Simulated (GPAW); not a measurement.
Computed results, one entry a study.

### 1T-ZnCl2 monolayer in an electric field

The cell holds 3 atoms: 2 Cl and 1 Zn. Cell: a = 3.596 Å, b = 3.596 Å, c = 18.736 Å, α = 90.0°, β = 90.0°, γ = 120.0°. Vacuum lies along c.

```xyz
3
Lattice="3.5963 0.0000 0.0000 -1.7981 3.1145 0.0000 0.0000 0.0000 18.7357" Properties=species:S:1:pos:R:3
Cl    1.7981    1.0381    8.0000
Zn    0.0000    0.0000    9.3679
Cl    0.0000    2.0763   10.7357
```

| Item | Value |
| --- | --- |
| method | GPAW, PAW setups; slab in vacuum (and 2 further levels or steps) |
| program | GPAW 26.7.0 |
| settings of one run | mode pw, cutoff 400 eV, PBE, k mesh (12, 12), fermi-dirac smearing, smearing width 0.05 eV, nbands 160, dipole on, probe 5.8 Å, vac 8 Å |
| cost | 9 runs, 36 min in all on 1 thread of Arm Neoverse N1, shared host (the runs of this entry) |
| notes | The layer’s cell and atoms come from the relaxation; spin-orbit coupling and temperature are left out. |
| work function, both faces (Fermi level placed in the gap by the smearing) | 5.26 eV |
| ionisation energy from the upper face (highest filled level on the mesh) | 7.88 eV |
| electron affinity from the upper face (lowest empty Kohn-Sham level on the mesh) | 3.40 eV |
| dipole along the normal | -1.8e-5 e Å, near the numerical noise |
| induced dipole per field | 0.245 e Å per V/Å |
| out-of-plane polarisability per area, α/(ε0 A) | 3.97 Å |

The field induces 0.245 e Å per V/Å, a polarisable thickness α/(ε0 A) of 3.97 Å beside 2.74 Å between the outermost nuclei. A perfect conductor would give the distance between its two image planes; a dielectric of thickness t gives t(1 - 1/ε). The levels nearest the Fermi level on the mesh lie 4.48 eV apart, so the slab is gapped there: the smearing puts the Fermi level inside the gap, and from either face the ionisation energy is the work function plus 2.6 eV. Both are Kohn-Sham levels on the mesh, and semilocal gaps are too small, so the affinity tends to come out too large and the ionisation energy too small.

[Logs are printed without paths, hosts, clocks, repeated set-up lines and the standing remarks that a program may print on its own settings, such as how far it seeks lower states.]

[Hosts, paths, dates, database ids (printed as entryN), source tags and the programs' standing remarks are cut or masked in the printed files.]
